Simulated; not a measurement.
# Rh(111) / 1 × (1 Ru(0001), 1 Rh(111)) / Rh(111): do interface resistances add?, part 2 of 2

Aim: resistance against the number of bilayers, first Rh(111) / 1 × (1 Ru(0001), 1 Rh(111)) / Rh(111).

unnamed code; plane-wave DFT, PBE, PAW files; ballistic transport by layer matching (Landauer), zero bias; PAW set soft_1.

So far. Step 4 (With 4 films, k-mesh 16×16×1, bilayers 4): The conductance of the junction is 1.2e15 S/m², 14 % under the 1.4e15 S/m² of the last finished run.

**5. With 6 films, k-mesh 16×16×1, bilayers 6**

The stack now holds 6 films; the k-mesh follows the cell, and the energies span -0.27 to 0.27 eV.

System of this step: Rh(111) / 6 × (1 Ru(0001), 1 Rh(111)) / Rh(111). The cell holds 21 atoms: 15 Rh and 6 Ru. Its edges and angles: a = 2.689 Å, b = 2.689 Å, c = 45.941 Å, α = 90.0°, β = 90.0°, γ = 120.0°. It derives from Rh and Ru. Regions: lead, 10 atoms (10 Rh); films, 11 atoms (6 Ru and 5 Rh). The structure is stacked along c, and the current runs across the ab planes.

input.yaml reads:

```yaml
crystal:
  lattice:
    - [2.6891977995, 0.0, 0.0]
    - [-1.3445988998, 2.3289136102, 0.0]
    - [0.0, 0.0, 45.9406117747]
  atoms:
    - { symbol: Rh, position: [0.0, 0.0, 0.0238973832] }
    - { symbol: Rh, position: [0.3333333333, 0.6666666667, 0.0716921496] }
    - { symbol: Rh, position: [0.6666666667, 0.3333333333, 0.119486916] }
    - { symbol: Rh, position: [0.0, 0.0, 0.1672816825] }
    - { symbol: Ru, position: [0.3333333333, 0.6666666667, 0.214768941] }
    - { symbol: Rh, position: [0.6666666667, 0.3333333333, 0.2622561995] }
    - { symbol: Ru, position: [0.0, 0.0, 0.309743458] }
    - { symbol: Rh, position: [0.3333333333, 0.6666666667, 0.3572307165] }
    - { symbol: Ru, position: [0.6666666667, 0.3333333333, 0.4047179751] }
    - { symbol: Rh, position: [0.0, 0.0, 0.4522052336] }
    - { symbol: Ru, position: [0.3333333333, 0.6666666667, 0.4996924921] }
    - { symbol: Rh, position: [0.6666666667, 0.3333333333, 0.5471797506] }
    - { symbol: Ru, position: [0.0, 0.0, 0.5946670091] }
    - { symbol: Rh, position: [0.3333333333, 0.6666666667, 0.6421542677] }
    - { symbol: Ru, position: [0.6666666667, 0.3333333333, 0.6896415262] }
    - { symbol: Rh, position: [0.0, 0.0, 0.7371287847] }
    - { symbol: Rh, position: [0.3333333333, 0.6666666667, 0.7849235511] }
    - { symbol: Rh, position: [0.6666666667, 0.3333333333, 0.8327183175] }
    - { symbol: Rh, position: [0.0, 0.0, 0.880513084] }
    - { symbol: Rh, position: [0.3333333333, 0.6666666667, 0.9283078504] }
    - { symbol: Rh, position: [0.6666666667, 0.3333333333, 0.9761026168] }
kpoints:
  mp_grid: { grid: [16, 16, 1] }
hamiltonian:
  xc: pbe
  pseudopotentials: { kind: paw, paw: { folder: soft_1 } }
scf:
  occupations: { method: fermi_dirac, width: 0.1 }
output:
  transmission:
    leads: [[0, 1]]
    kmesh: [32, 32]
    e_range: [-0.27, 0.27]
    de: 0.036
  write_potential: true
  write_density: true
  volumetric_format: npy
```

Command:

```
$ dft run input.yaml --threads 4 --pin off --max-ram 8192MiB --backend cpu --events-out ev --progress --plain --runs-dir out
```

Wall time 2.4 min (4 threads of Arm Neoverse V1, shared host); peak memory 2.1 GiB; 7.9 min of CPU time.

Numbers from this step:

| Property | Result |
| --- | --- |
| free energy | -131316.1485 eV |
| energy at zero smearing | -131315.7345 eV |
| Fermi energy | 22.68 eV |
| step of the lead's potential | 1.3 meV |
| estimated errors of the lead's conductance | 0, 3, 0.2 % (band edges, k-mesh, distance from neutral) |
| lead conductance per cell | 1.799 G₀ |
| conductance of the junction | 1.18e15 S/m² |
| junction conductance per cell | 0.9559 G₀ |
| estimated errors of the junction's conductance | 0.2, 0.3, 3.8, 1.2, 0 % (energy step, band edges, k-mesh, leads' steps, distance from neutral) |
| area resistance that the stack adds (contact term taken off, spin by spin) | 0.3964 fΩ m² |

Per spin. Table of transmission, zone mean by energy, zero at the Fermi level:

```csv
energy (eV),"transmission, zone mean"
-0.270,1.00
-0.234,0.982
-0.198,0.987
-0.162,0.976
-0.126,0.961
-0.090,0.968
-0.054,0.948
-0.018,0.956
0.018,0.951
0.054,0.955
0.090,0.977
0.126,0.994
0.162,1.03
0.198,1.02
0.234,1.03
0.270,1.05
```

The conductance of the junction is 1.2e15 S/m², 2.8 % under the 1.2e15 S/m² of the last finished run, within the error estimates, leads' steps apart, of 3.5 and 3.8 %.

**6. With 8 films, k-mesh 16×16×1, bilayers 8**

The stack now holds 8 films; the k-mesh follows the cell, and the energies span -0.27 to 0.27 eV.

System of this step: Rh(111) / 8 × (1 Ru(0001), 1 Rh(111)) / Rh(111). The cell holds 24 atoms: 16 Rh and 8 Ru. Cell: a = 2.689 Å, b = 2.689 Å, c = 52.471 Å, α = 90.0°, β = 90.0°, γ = 120.0°. It derives from Rh and Ru. Regions: lead, 9 atoms (9 Rh); films, 15 atoms (8 Ru and 7 Rh). The structure is stacked along c, and the current runs across the ab planes.

input.yaml reads:

```yaml
crystal:
  lattice:
    - [2.6891977995, 0.0, 0.0]
    - [-1.3445988998, 2.3289136102, 0.0]
    - [0.0, 0.0, 52.471265798]
  atoms:
    - { symbol: Rh, position: [0.0, 0.0, 0.0209230783] }
    - { symbol: Rh, position: [0.3333333333, 0.6666666667, 0.062769235] }
    - { symbol: Rh, position: [0.6666666667, 0.3333333333, 0.1046153917] }
    - { symbol: Rh, position: [0.0, 0.0, 0.1464615483] }
    - { symbol: Ru, position: [0.3333333333, 0.6666666667, 0.18803847] }
    - { symbol: Rh, position: [0.6666666667, 0.3333333333, 0.2296153917] }
    - { symbol: Ru, position: [0.0, 0.0, 0.2711923133] }
    - { symbol: Rh, position: [0.3333333333, 0.6666666667, 0.312769235] }
    - { symbol: Ru, position: [0.6666666667, 0.3333333333, 0.3543461567] }
    - { symbol: Rh, position: [0.0, 0.0, 0.3959230783] }
    - { symbol: Ru, position: [0.3333333333, 0.6666666667, 0.4375] }
    - { symbol: Rh, position: [0.6666666667, 0.3333333333, 0.4790769217] }
    - { symbol: Ru, position: [0.0, 0.0, 0.5206538433] }
    - { symbol: Rh, position: [0.3333333333, 0.6666666667, 0.562230765] }
    - { symbol: Ru, position: [0.6666666667, 0.3333333333, 0.6038076867] }
    - { symbol: Rh, position: [0.0, 0.0, 0.6453846083] }
    - { symbol: Ru, position: [0.3333333333, 0.6666666667, 0.68696153] }
    - { symbol: Rh, position: [0.6666666667, 0.3333333333, 0.7285384517] }
    - { symbol: Ru, position: [0.0, 0.0, 0.7701153734] }
    - { symbol: Rh, position: [0.3333333333, 0.6666666667, 0.811692295] }
    - { symbol: Rh, position: [0.6666666667, 0.3333333333, 0.8535384517] }
    - { symbol: Rh, position: [0.0, 0.0, 0.8953846083] }
    - { symbol: Rh, position: [0.3333333333, 0.6666666667, 0.937230765] }
    - { symbol: Rh, position: [0.6666666667, 0.3333333333, 0.9790769217] }
kpoints:
  mp_grid: { grid: [16, 16, 1] }
hamiltonian:
  xc: pbe
  pseudopotentials: { kind: paw, paw: { folder: soft_1 } }
scf:
  occupations: { method: fermi_dirac, width: 0.1 }
output:
  transmission:
    leads: [[0, 1]]
    kmesh: [32, 32]
    e_range: [-0.27, 0.27]
    de: 0.036
  write_potential: true
  write_density: true
  volumetric_format: npy
```

Elapsed: 3.8 min, on 4 threads; peak memory 2.6 GiB; 11 min of CPU time.

Numbers from this step:

| Property | Result |
| --- | --- |
| free energy | -149476.3662 eV |
| energy at zero smearing | -149475.9012 eV |
| Fermi energy | 22.72 eV |
| step of the lead's potential | 1.4 meV |
| conductance of the junction | 1.16e15 S/m² |
| junction conductance per cell | 0.9413 G₀ |
| estimated errors of the junction's conductance | 0, 2.1, 3.6, 1, 0.1 % (energy step, band edges, k-mesh, leads' steps, distance from neutral) |
| area resistance that the stack adds (contact term taken off, spin by spin) | 0.4095 fΩ m² |

Per spin. Table of transmission, zone mean by energy, zero at the Fermi level:

```csv
energy (eV),"transmission, zone mean"
-0.270,1.01
-0.234,0.992
-0.198,0.988
-0.162,0.987
-0.126,0.927
-0.090,0.920
-0.054,0.921
-0.018,0.938
0.018,0.947
0.054,0.942
0.090,0.948
0.126,0.993
0.162,0.969
0.198,1.01
0.234,1.02
0.270,1.06
```

The conductance of the junction is 1.2e15 S/m², 1.5 % under the 1.2e15 S/m² of the last finished run, within the error estimates, leads' steps apart, of 3.8 and 3.6 %.

**7. The ladder**

Times are for 4 threads of Arm Neoverse V1, shared host. Results by setting:

```csv
no.,bilayers,"area resistance that the stack adds (contact term taken off, spin by spin) (fΩ m²)",conductance of the junction (S/m²),time,memory (GiB)
1,1,0.1565,1.65e15,1.8 min,0.81
2,2,0.2559,1.42e15,62 s,0.90
3,4,0.3730,1.22e15,82 s,1.3
4,6,0.3964,1.18e15,2.4 min,2.1
5,8,0.4095,1.16e15,3.8 min,2.6
```

**8. With 2 films**

The run is repeated with changed settings as a check of sensitivity.

This step: plane-wave DFT, PBE, PAW files; ballistic transport by layer matching (Landauer), zero bias; changed: output.transmission.kmesh = [8, 8]; PAW set soft_1.

System of this step: Rh(111) / 2 × (1 Ru(0001), 1 Rh(111)) / Rh(111). The cell holds 12 atoms: 10 Rh and 2 Ru. Its edges and angles: a = 2.689 Å, b = 2.689 Å, c = 26.292 Å, α = 90.0°, β = 90.0°, γ = 120.0°. It derives from Rh and Ru. Regions: lead, 9 atoms (9 Rh); films, 3 atoms (2 Ru and 1 Rh). The structure is stacked along c, and the current runs across the ab planes.

input.yaml reads:

```yaml
crystal:
  lattice:
    - [2.6891977995, 0.0, 0.0]
    - [-1.3445988998, 2.3289136102, 0.0]
    - [0.0, 0.0, 26.292141302]
  atoms:
    - { symbol: Rh, position: [0.0, 0.0, 0.0417562188] }
    - { symbol: Rh, position: [0.3333333333, 0.6666666667, 0.1252686563] }
    - { symbol: Rh, position: [0.6666666667, 0.3333333333, 0.2087810939] }
    - { symbol: Rh, position: [0.0, 0.0, 0.2922935315] }
    - { symbol: Ru, position: [0.3333333333, 0.6666666667, 0.3752686563] }
    - { symbol: Rh, position: [0.6666666667, 0.3333333333, 0.4582437812] }
    - { symbol: Ru, position: [0.0, 0.0, 0.5412189061] }
    - { symbol: Rh, position: [0.3333333333, 0.6666666667, 0.624194031] }
    - { symbol: Rh, position: [0.6666666667, 0.3333333333, 0.7077064685] }
    - { symbol: Rh, position: [0.0, 0.0, 0.7912189061] }
    - { symbol: Rh, position: [0.3333333333, 0.6666666667, 0.8747313437] }
    - { symbol: Rh, position: [0.6666666667, 0.3333333333, 0.9582437812] }
kpoints:
  mp_grid: { grid: [16, 16, 1] }
hamiltonian:
  xc: pbe
  pseudopotentials: { kind: paw, paw: { folder: soft_1 } }
scf:
  occupations: { method: fermi_dirac, width: 0.1 }
output:
  transmission: { leads: [[0, 1]], kmesh: [8, 8], e_range: [-0.27, 0.27], de: 0.036 }
  write_potential: true
  write_density: true
  volumetric_format: npy
```

Wall time 15 s (4 threads); peak memory 0.9 GiB; 56 s of CPU time.

Residual by cycle:

cycle, log10 residual and a bar from the least value:
```
        1        1.8 ##############################
        2        1.3 ############################
        3       -0.4 #######################
        4       -0.7 ######################
        5       -1.4 ####################
        6       -2.7 ################
        7       -4.1 ###########
        8       -5.1 ########
        9       -6.7 ###
       10       -7.8
```

The run finished with changed settings (output.transmission.kmesh = [8, 8]); it serves as a test.

The two runs compared:

```csv
quantity,this run,sound run,difference
ballistic conductance of the lead (S/m²),2.566e15,2.226e15,3.4e14
lead conductance per cell (G₀),2.0740,1.7995,0.275
conductance of the junction (S/m²),1.485e15,1.418e15,6.7e13
junction conductance per cell (G₀),1.2003,1.1464,0.0539
"area resistance that the stack adds (contact term taken off, spin by spin) (fΩ m²)",0.28373,0.25592,0.0278
```

One result that differs is the ballistic conductance of the lead, 2.6e15 S/m² against 2.2e15 S/m².

**9. Summary of results**

| Item | Value |
| --- | --- |
| area resistance, 1 film | 0.156 fΩ m² |
| area resistance, 2 films | 0.256 fΩ m² |
| area resistance, 4 films | 0.373 fΩ m² |
| area resistance, 6 films | 0.396 fΩ m² |
| area resistance, 8 films | 0.410 fΩ m² |

**Reading.** The stack adds 0.16 fΩ m² with 1 film and 0.41 fΩ m² with 8. From 2 to 8 films it grows by 60 %. The last film adds 0.0066 fΩ m², against 0.16 per film at the start: coherent reflections don't add like series resistors. Atoms sit on ideal sites and aren't relaxed. Ru(0001) is compressed by 0.61 % in plane to fit Rh(111), at its own atomic volume.

[Logs are printed without paths, hosts, clocks, repeated set-up lines and the standing remarks that a program may print on its own settings, such as how far it seeks lower states.]

[Hosts, paths, dates, database ids (printed as entryN), source tags and the programs' standing remarks are cut or masked in the printed files.]
